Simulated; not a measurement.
# How SnTe (Fm-3m) expands on warming

How much does SnTe expand with temperature?

Main program and level: unnamed code; DFT LDA, scalar-relativistic, plane waves, PAW; PAW set soft_1.

The database entry behind the starting cell differs from later determinations by our own check (about 0.3 % short), so it need not match the best structure at ambient conditions.

## 1. Starting point

The structure is cubic, space group Fm-3m (No. 225). The conventional cell has a = 6.302 Å, b = 6.302 Å, c = 6.302 Å, α = 90.00°, β = 90.00°, γ = 90.00°. Nearest to Sn lie 6 Te at 3.15 Å. Nearest to Te lie 6 Sn at 3.15 Å. Farther neighbours and most contacts between anions are not listed.

## 2. A first coarse run

Before spending time, one coarse run tells the gap and the pressure of the starting cell.

Contents of input.yaml:

```yaml
crystal:
  lattice:
    - [0.0, 3.15085, 3.15085]
    - [3.15085, 0.0, 3.15085]
    - [3.15085, 3.15085, 0.0]
  atoms:
    - { symbol: Sn, position: [0.0, 0.0, 0.0] }
    - { symbol: Te, position: [0.5, 0.5, 0.5] }
kpoints:
  mp_grid: { grid: [6, 6, 6] }
hamiltonian:
  xc: lda
  pseudopotentials: { kind: paw, paw: { folder: soft_1 }, xc_functional: pbe }
scf:
  occupations: { method: gaussian, width: 0.1 }
  lower_state_search: "off"
output:
  forces: true
  stress: true
  eigenvalues: true
```

On the command line:

```bash
$ dft run input.yaml --threads 8 --pin off --max-ram 16384MiB --backend cpu --events-out ev --progress --plain --runs-dir out
```

Numbers of over 12 decimals in the logs are rounded to 6 here.

Output:

```text
Engine: dft, aarch64-unknown-linux-gnu
Pseudopotentials: kind: paw
Pseudopotential: Sn, paw, valence charge 14, recommended cutoff 420 eV (normal), soft_1/Sn.paw
Pseudopotential: Te, paw, valence charge 16, recommended cutoff 420 eV (normal), soft_1/Te.paw
Functional definition: SPW92
  exchange = slater_x
  correlation = pw_c
Crystal: 2 atoms, lattice volume = 62.562 Å³
Basis set: ecut = 420 eV, 1243 PW (Γ)
Bands: 19, of which v1, the nominal top of the filled ones, is band 15 counted from 1 (14 counted from 0)
Symmetry: 48 space group operations
Space group: Fm-3m (ITA 225), of the structure as read, at distance tolerance 4.0e-5 Å
k-points: 16 of 216
Non-local potential: Sn, projectors of the file, l = 0: 2, l = 1: 2, l = 2: 2, l = 3: 1
Non-local potential: Te, projectors of the file, l = 0: 2, l = 1: 2, l = 2: 2, l = 3: 1
PAW form: soft (Blöchl's): semilocal exchange-correlation on the pseudo side does not see the compensation charge
PAW frozen core: Sn, regenerated for the run's functional, and the local potential with it (the file was generated under x = pbe(κ = 0.804, μ = 0.219515), c = pbe(β = 0.066725))
PAW frozen core: Te, regenerated for the run's functional, and the local potential with it (the file was generated under x = pbe(κ = 0.804, μ = 0.219515), c = pbe(β = 0.066725))
PAW one-centre angular grid: Sn, 590 points (default); XC on 64 Gauss nodes
PAW one-centre angular grid: Te, 590 points (default); XC on 64 Gauss nodes
Initial density: superposition of atomic densities (chi_scale 0.1, normalization cell, long waves kept (reshape's long-wave potential 0.00 eV rms))
Initial wavefunctions: pseudopotential atomic-orbital guess
Functional: x = slater, c = lda
SCF iter   1: F=—  HF=-12707.419399 eV  |F-HF|=—  |Δ(HF+E_count)|=         —  Δρ=1.04e-2  dr2=7.71e-2  ethr=3.10e-3  ⟨swp⟩=7.3  Hψ=1745  notcnv=0
preconditioner: auto → Kerker (q_TF=auto, 2.414 Å⁻¹)  [metal: Δε(μ)=0.094 eV  Ē_g=8.702 eV  σ=0.100 eV  W_gap=0.50  n_scr=14 (ndim 8)  ℏωp=14.8 eV  f_vac=0.000  D(μ)=0.33/eV (n_scr^D=0)]
SCF iter   2: F=—  HF=-12707.408619 eV  |F-HF|=—  |Δ(HF+E_count)|=   1.08e-2  Δρ=6.72e-3  dr2=3.51e-2  ethr=2.57e-4  ⟨swp⟩=1.2  Hψ=437  notcnv=0
SCF iter   3: F=—  HF=-12707.402818 eV  |F-HF|=—  |Δ(HF+E_count)|=   5.80e-3  Δρ=1.28e-3  dr2=1.48e-3  ethr=1.17e-4  ⟨swp⟩=2.2  Hψ=546  notcnv=0
SCF iter   4: F=—  HF=-12707.402907 eV  |F-HF|=—  |Δ(HF+E_count)|=   8.86e-5  Δρ=3.57e-4  dr2=1.26e-4  ethr=4.94e-6  ⟨swp⟩=1.6  Hψ=319  notcnv=0
SCF iter   5: F=—  HF=-12707.402936 eV  |F-HF|=—  |Δ(HF+E_count)|=   2.93e-5  Δρ=1.20e-4  dr2=1.31e-5  ethr=4.19e-7  ⟨swp⟩=2.2  Hψ=453  notcnv=0
SCF iter   6: F=—  HF=-12707.402929 eV  |F-HF|=—  |Δ(HF+E_count)|=   7.05e-6  Δρ=3.73e-5  dr2=1.08e-6  ethr=4.36e-8  ⟨swp⟩=2.0  Hψ=460  notcnv=0
SCF iter   7: F=-12707.402929 eV  HF=-12707.402929 eV  |F-HF|=1.93e-8  |Δ(HF+E_count)|=   2.00e-8  Δρ=7.47e-6  dr2=3.32e-8  ethr=3.33e-10  ⟨swp⟩=4.8  Hψ=1633  notcnv=0
SCF 1 converged in 7 iterations: F = -12707.402929 eV  dr2 = 3.32e-8
  greatest PAW one-centre occupation: 0.999 electrons in one spin orbital (limit 2), on the Te atom at site 1 (counted from 0), in its partial waves of l = 2
SCF converged after 7 iterations
Free energy (F): -12707.402929 eV
Harris-Foulkes:  -12707.402929 eV  (|F-HF|=1.93e-8)
Internal energy: -12707.401348 eV  (E = F + TS)
E sigma→0 (E₀):  -12707.402139 eV
Entropy (-TS):   -0.001581 eV (-0.791 meV/atom)
Fermi energy:    9.357435 eV
--- Per-component energies (eV) ---
  E_band       = -361.017430
  E_kinetic    = 340.949170
  E_local      = -2692.690743  (includes V_loc(G=0)·N_el)
  E_nonlocal   = 221.124548
  E_hartree    = 1337.614066
  E_xc         = -247.230486
  E_vxc        = -183.832627  (∫ρ·V_xc dr)
  E_paw        = -8742.781262  (= ΣΔE_a)
  E_vpaw       = -721.789107  (= ΣTr[D̂ρ^β])
  E_aug_tail   = 0.000352  (compensation charges beyond the density's cutoff)
  E_ewald      = -2925.490525
  E_core_change = 1.103533  (= ΣΔE_core)
  E_smearing   = -0.001581  (= −TS)
  E_closure    = -0.000000  (closes the sum)
  Σ components = -12707.402929   (vs F -12707.402929, Δ=0.00e0)
--- Forces (eV/Å), atoms counted from 1 ---
  atom   1  Sn    -0.00000000    -0.00000000    -0.00000000
  atom   2  Te     0.00000000    -0.00000000    -0.00000000
  max |Σ_I F_I| component: 3.14e-29 eV/Å
--- Stress (GPa, compression-positive) ---
       -1.509574       0.000000      -0.000000
        0.000000      -1.509574      -0.000000
        0.000000      -0.000000      -1.509574
  P = ⅓ Tr σ = -1.5096 GPa (-15.096 kbar)
--- Band table (eV; the first three rows and the last of 16) ---
  k-point 0: bands = [... 11 lower, 4.5082, 7.2456, 7.2456, 7.2456, 12.6486, 12.6486, 12.6486, 14.1959]
  k-point 1: bands = [... 11 lower, 3.4470, 7.2910, 7.2910, 7.9375, 11.6339, 11.6339, 11.6521, 14.1378]
  k-point 2: bands = [... 11 lower, 1.8092, 7.4532, 7.4532, 8.7041, 10.2966, 10.2966, 10.3094, 15.2210]
  k-point 15: bands = [... 11 lower, 2.0803, 4.1583, 5.0369, 7.4709, 11.4331, 12.8365, 14.6801, 14.9041]
```

The job ended after 0.97 s (8 threads of Arm Neoverse V1, shared host; peak memory 0.33 GiB).

This step gave:

```yaml
pressure: -1.510 GPa
volume_per_atom: 31.28 Å³/atom
gap_on_the_k_mesh: 0.1056 eV
```

The start is under -1.5 GPa at this level and looks like an insulator or semiconductor on this mesh.

## 3. Relaxation

Phonons are second derivatives about a minimum, so cell and atoms are relaxed first, inside the symmetry of the start.

input.yaml, the sections that differ from step 2:

```yaml
kpoints:
  mp_grid: { grid: [10, 10, 10] }
scf:
  occupations: { method: gaussian, width: 0.01 }
  lower_state_search: "off"
output:
  forces: true
  stress: true
  eigenvalues: true
  write_density: true
  write_potential: true
  elf: true
  volumetric_format: npy
relax:
  adjacent_minimum: "off"
  f_tol: 0.005
  max_steps: 80
  cell: { stress_tol: 0.05 }
# crystal, hamiltonian: as in step 2
```

Output:

```text
[...]
Crystal: 2 atoms, lattice volume = 62.562 Å³
Basis set: ecut = 420 eV, 1243 PW (Γ)
Bands: 19, of which v1, the nominal top of the filled ones, is band 15 counted from 1 (14 counted from 0)
Symmetry: 48 space group operations
[...]
k-points: 47 of 1000
[...]
SCF iter   1: F=—  HF=-12707.416637 eV  |F-HF|=—  |Δ(HF+E_count)|=         —  Δρ=1.06e-2  dr2=7.94e-2  ethr=3.10e-3  ⟨swp⟩=7.5  Hψ=5309  notcnv=0
[...]
SCF iter   6: F=-12707.400880 eV  HF=-12707.400880 eV  |F-HF|=2.02e-8  |Δ(HF+E_count)|=   1.72e-7  Δρ=5.10e-6  dr2=1.23e-8  ethr=3.33e-10  ⟨swp⟩=10.9  Hψ=7062  notcnv=0
SCF 1 converged in 6 iterations: F = -12707.400880 eV  dr2 = 1.23e-8
[...]
relax step   1: F+E_penalty+E_count = -12707.40087974 eV  Δ(F+E_penalty+E_count) = +0.000e0 eV  max|allowed force component| = 2.215e-29 eV/Å  Δτ_max = 0.0000 Å  P = -1.497 GPa  Ω = 62.562 Å³  (6 SCF iters, dr2 threshold 1.00e-7 eV, accepted)
Crystal: 2 atoms, lattice volume = 59.871 Å³
Basis set: ecut = 420 eV, 1211 PW (Γ)
[...]
iter 1 solved again at ethr=5.54e-6 eV; its pass at ethr=3.10e-3 eV (dr2=1.66e-3 eV) is discarded
[...]
SCF iter   6: F=-12707.409257 eV  HF=-12707.409257 eV  |F-HF|=3.27e-11  |Δ(HF+E_count)|=   3.01e-9  Δρ=3.55e-7  dr2=6.78e-11  ethr=2.05e-11  ⟨swp⟩=6.1  Hψ=5470  notcnv=0
SCF 2 converged in 6 iterations: F = -12707.409257 eV  dr2 = 6.78e-11
relax step   2: F+E_penalty+E_count = -12707.40925670 eV  Δ(F+E_penalty+E_count) = -8.377e-3 eV  max|allowed force component| = 4.970e-29 eV/Å  Δτ_max = 0.0000 Å  P = +0.641 GPa  Ω = 59.871 Å³  energy of the carried Pulay correction = +4.559e-4 eV  (6 SCF iters, dr2 threshold 2.00e-7 eV, accepted)
Crystal: 2 atoms, lattice volume = 60.653 Å³
[...]
SCF iter   6: F=-12707.410579 eV  HF=-12707.410579 eV  |F-HF|=9.09e-11  |Δ(HF+E_count)|=  2.33e-10  Δρ=2.53e-7  dr2=9.61e-11  ethr=2.66e-12  ⟨swp⟩=5.1  Hψ=4750  notcnv=0
SCF 3 converged in 6 iterations: F = -12707.410579 eV  dr2 = 9.61e-11
relax step   3: F+E_penalty+E_count = -12707.41057932 eV  Δ(F+E_penalty+E_count) = -1.323e-3 eV  max|allowed force component| = 8.086e-30 eV/Å  Δτ_max = 0.0000 Å  P = -0.035 GPa  Ω = 60.653 Å³  energy of the carried Pulay correction = +3.200e-4 eV  (6 SCF iters, dr2 threshold 2.00e-7 eV, accepted)
[...]
SCF iter   1: F=—  HF=-12707.410271 eV  |F-HF|=—  |Δ(HF+E_count)|=         —  Δρ=3.01e-5  dr2=1.02e-7  ethr=3.78e-7  ⟨swp⟩=3.0  Hψ=7804  notcnv=0
eigensolver tolerance schedule: the retry pair's looser diagonalisation over-reported the residual by 1107.15 of it (diagonalisation noise at 0.16 of the residual, at the tolerance the schedule requests for it); recorded, not acted on — ethr = c·dr2/N_el stays at c = 1.0e-1
[...]
SCF iter   2: F=—  HF=-12707.410271 eV  |F-HF|=—  |Δ(HF+E_count)|=   1.56e-7  Δρ=1.33e-5  dr2=1.78e-8  ethr=3.41e-10  ⟨swp⟩=2.1  Hψ=1610  notcnv=0
[...]
SCF iter   9: F=-12707.410271 eV  HF=-12707.410271 eV  |F-HF|=3.64e-12  |Δ(HF+E_count)|=    0.00e0  Δρ=1.52e-10  dr2=2.20e-17  ethr=1.00e-12  ⟨swp⟩=2.5  Hψ=2729  notcnv=0
SCF 4 converged in 9 iterations: F = -12707.410271 eV  dr2 = 2.20e-17
relax step   4: F+E_penalty+E_count = -12707.41027129 eV  Δ(F+E_penalty+E_count) = +3.080e-4 eV  max|allowed force component| = 1.058e-29 eV/Å  Δτ_max = 0.0000 Å  P = -0.036 GPa  Ω = 60.653 Å³  stress off target by 3.64e-2 GPa  SCF on the basis re-selected at this cell (its energy is not comparable with the rows above)  (9 SCF iters)
basis re-selected at this cell: Δ(F+E_penalty+E_count) = +3.080e-4 eV, ΔP = -0.002 GPa vs the last step (what re-selecting the basis moved, of the pressure what is left beyond the Pulay correction that the steps carried, after the strain that the cell walked since its last selection, with what the two solves' SCF thresholds leave and, on support functions, any second-order correction that the steps lacked; it is no m [...]
SCF converged after 9 iterations
Free energy (F): -12707.410271 eV
[...]
Internal energy: -12707.410271 eV  (E = F + TS)
E sigma→0 (E₀):  -12707.410271 eV
Fermi energy:    9.866453 eV
[...]
--- Stress (GPa, compression-positive) ---
       -0.036380      -0.000000      -0.000000
       -0.000000      -0.036380      -0.000000
       -0.000000       0.000000      -0.036380
  P = ⅓ Tr σ = -0.0364 GPa (-0.364 kbar)
--- Band table (eV; the first three rows and the last of 47) ---
  k-point 0: bands = [... 11 lower, 5.1161, 7.6415, 7.6415, 7.6415, 13.1979, 13.1979, 13.1979, 14.6239]
  k-point 1: bands = [... 11 lower, 4.6008, 7.6567, 7.6567, 8.0124, 12.7221, 12.7221, 12.7401, 14.5285]
  k-point 2: bands = [... 11 lower, 3.5740, 7.7099, 7.7099, 8.6176, 11.8293, 11.8293, 11.8826, 14.6717]
  k-point 46: bands = [... 11 lower, 2.3554, 4.5791, 5.1374, 8.4824, 11.2619, 13.7288, 15.1598, 15.5438]
--- Relaxed structure (3 steps of the walk, 3 accepted, 1 SCFs on fresh bases) ---
  F+E_penalty+E_count = -12707.41027129 eV   max|allowed force component| = 1.058e-29 eV/Å   (the final SCF, on the basis selected at the relaxed cell)
  cell:  # Å, volume = 60.6529 Å³
    - [0, 3.118463, 3.118463]
    - [3.118463, 0, 3.118463]
    - [3.118463, 3.118463, 0]
  atoms:
    - { symbol: Sn, position: [0, 0, 0] }
    - { symbol: Te, position: [0.5, 0.5, 0.5] }
```

Wall time 2.8 s (8 threads); peak memory 0.41 GiB.

Relaxation path:

```tsv
step	energy less that of the first step (eV)	largest force component (eV/Å)	pressure (GPa)	volume (Å³)
1	0.0000	0.0000	-1.50	62.56
2	-0.0084	0.0000	0.64	59.87
3	-0.0097	0.0000	-0.03	60.65
4*	-0.0094	0.0000	-0.04	60.65
```

Relaxation steps marked * repeat the geometry before them on a plane-wave basis chosen anew for their cell, so energy and pressure can jump there.

Forces are held to the 48 operations that the run works with; a distortion that breaks them can't arise in this run.

```tsv
conventional cell, symmetrised	before	after	change
a (Å)	6.302	6.237	-1.0 %
b (Å)	6.302	6.237	-1.0 %
c (Å)	6.302	6.237	-1.0 %
volume (Å³/atom)	31.28	30.33	-3.1 %
```

Final coordinates:

```xyz
2
Lattice="0.0000 3.1185 3.1185 3.1185 0.0000 3.1185 3.1185 3.1185 0.0000" Properties=species:S:1:pos:R:3 pbc="T T T"
Sn    0.0000    0.0000    0.0000
Te    3.1185    3.1185    3.1185
```

Numbers from this step:

```
pressure          : -0.03638 GPa
gap on the k-mesh : 0.1962 eV
volume per atom   : 30.33 Å³/atom
```

ELF in the ac plane of the conventional cell at fractional y = 0.000, with atoms of Sn and Te within 0.2 Å of it. It is the smooth field of the valence electrons, not physical close to the nuclei.

Values, 9 rows by 16 columns, each cell a mean:
```
0.09 0.20 0.33 0.34 0.48 0.58 0.40 0.20 0.16 0.31 0.53 0.56 0.37 0.33 0.26 0.12
0.35 0.34 0.27 0.18 0.23 0.44 0.55 0.55 0.55 0.56 0.51 0.31 0.17 0.23 0.31 0.34
0.55 0.52 0.42 0.22 0.13 0.21 0.32 0.38 0.39 0.35 0.26 0.14 0.16 0.34 0.50 0.55
0.27 0.39 0.55 0.52 0.33 0.32 0.30 0.19 0.17 0.25 0.32 0.31 0.43 0.59 0.47 0.31
0.05 0.19 0.48 0.59 0.41 0.34 0.21 0.03 0.01 0.11 0.31 0.36 0.53 0.56 0.32 0.08
0.39 0.48 0.58 0.47 0.28 0.30 0.32 0.26 0.24 0.30 0.32 0.27 0.37 0.56 0.52 0.41
0.51 0.47 0.34 0.16 0.11 0.21 0.35 0.43 0.44 0.40 0.28 0.14 0.12 0.26 0.42 0.50
0.31 0.32 0.30 0.22 0.29 0.52 0.56 0.51 0.50 0.54 0.55 0.39 0.22 0.27 0.32 0.32
0.04 0.14 0.32 0.35 0.51 0.57 0.35 0.12 0.09 0.23 0.50 0.58 0.40 0.34 0.23 0.06
```
Columns run along a (6.2 Å), rows up along c (6.2 Å), edges of the conventional cell, whose origin can differ from the input's. Atoms in or near the plane, at fractional coordinates: Sn at (0.00, 0.00), Sn at (0.50, 0.50), Te at (0.50, 0.00), Te at (0.00, 0.50).

Valence density in the ac plane of the conventional cell at fractional y = 0.000, with atoms of Sn and Te within 0.2 Å of it. It is the smooth field of the valence electrons, not physical close to the nuclei.

Values in e/Å³, 9 rows by 16 columns, each cell a mean:
```
 6  3  1  0  0  0  2  6  8  3  1  0  0  0  2  5
 0  0  0  0  0  0  0  0  1  0  0  0  0  0  0  0
 0  0  0  0  0  0  0  0  0  0  0  0  0  0  0  0
 4  2  1  0  0  0  1  3  4  2  0  0  0  0  1  3
14  6  1  0  0  0  3  8 10  5  1  0  0  1  3 11
 2  1  0  0  0  0  1  2  2  1  0  0  0  0  1  2
 0  0  0  0  0  0  0  0  0  0  0  0  0  0  0  0
 1  1  0  0  0  0  0  1  1  1  0  0  0  0  0  1
 9  4  1  0  0  1  2  9 12  5  1  0  0  0  2  7
```
Columns run along a (6.2 Å), rows up along c (6.2 Å), edges of the conventional cell, whose origin can differ from the input's. Atoms in or near the plane, at fractional coordinates: Sn at (0.00, 0.00), Sn at (0.50, 0.50), Te at (0.50, 0.00), Te at (0.00, 0.50).

Electrostatic potential energy in the ac plane of the conventional cell at fractional y = 0.000, with atoms of Sn and Te within 0.2 Å of it. With pseudopotentials it is smooth inside the atoms' cores, unlike the true potential.

Ten even steps from '_' (-21 eV) to '@' (21 eV), each cell a mean:
```
%%--..**##++__::%%**__--##**--__**
..__==**##**--______..++####++..__
--==**######**==----++########++--
**######%%######****####%%%%####**
**######%%######**######%%%%######
--==**######**==--==++########++--
____==####**==__..__::++####++..__
%%::..**##**..--%%**__==##**--__**
@@==__++##++__++@@%%..--****--__%%
==__::**##**::..++--__==####==__::
__::++######++::__..==**####**--__
++**##########**++****########**++
######%%%%##############%%%%######
++**####%%####**++**##########****
..::++######++::__..==**####**==..
==..::**##**::__==::__==####==__--
@@==..++##++__==@@%%__--****--..%%
```
Columns run along a (6.2 Å; values clipped at the 3rd and 97th percentile), rows up along c (6.2 Å), edges of the conventional cell, whose origin can differ from the input's. Atoms in or near the plane, at fractional coordinates: Sn at (0.00, 0.00), Sn at (0.50, 0.50), Te at (0.50, 0.00), Te at (0.00, 0.50).

The relaxation ends with a pressure of -0.04 GPa.

## 4. Tight relaxation

The relaxation is repeated with tighter thresholds on force and stress, since phonons are sensitive to what is left; a change of mesh or smearing in the input moves the cell too.

input.yaml, the sections that differ from step 3:

```yaml
crystal:
  lattice:
    - [0.0, 3.1184625885, 3.1184625885]
    - [3.1184625885, 0.0, 3.1184625885]
    - [3.1184625885, 3.1184625885, 0.0]
  atoms:
    - { symbol: Sn, position: [0.0, 0.0, 0.0] }
    - { symbol: Te, position: [0.5, 0.5, 0.5] }
kpoints:
  mp_grid: { grid: [12, 12, 12] }
output:
  forces: true
  stress: true
  eigenvalues: true
relax:
  adjacent_minimum: "off"
  f_tol: 0.001
  max_steps: 60
  cell: { stress_tol: 0.01 }
# hamiltonian, scf: as in step 3
```

Output:

```text
[...]
Crystal: 2 atoms, lattice volume = 60.653 Å³
Basis set: ecut = 420 eV, 1243 PW (Γ)
Bands: 19, of which v1, the nominal top of the filled ones, is band 15 counted from 1 (14 counted from 0)
Symmetry: 48 space group operations
[...]
k-points: 72 of 1728
[...]
k-point 71: bands = [... 11 lower, 2.2951, 4.8490, 4.8490, 9.0360, 10.6562, 14.4889, 14.4889, 16.0013]
--- Relaxed structure (3 steps of the walk, 3 accepted, 1 SCFs on fresh bases) ---
[...]
cell:  # Å, volume = 60.6169 Å³
    - [0, 3.117845, 3.117845]
    - [3.117845, 0, 3.117845]
    - [3.117845, 3.117845, 0]
  atoms:
    - { symbol: Sn, position: [0, 0, 0] }
    - { symbol: Te, position: [0.5, 0.5, 0.5] }
[key lines of the parts left out:]
SCF converged after 9 iterations
Free energy (F): -12707.410450 eV
Fermi energy:    9.876848 eV
P = ⅓ Tr σ = -0.0001 GPa (-0.001 kbar)
```

Run time: 3.5 s. Hardware: 8 threads; peak memory 0.44 GiB; 24 s of CPU time.

Little changed from the start: no atom moved by 0.005 Å and no cell edge by 0.1 %.

This step gave:

- pressure: -5.84e-5 GPa
- gap on the k-mesh: 0.1982 eV
- volume per atom: 30.31 Å³/atom

The residual pressure is -5.8e-5 GPa, small enough for phonons.

[end of part 1 of 2]

[Logs are printed without paths, hosts, clocks, repeated set-up lines and the standing remarks that a program may print on its own settings, such as how far it seeks lower states.]

[Hosts, paths, dates, database ids (printed as entryN), source tags and the programs' standing remarks are cut or masked in the printed files.]

[A step with changed settings may run another functional than the one named; its input shows which.]
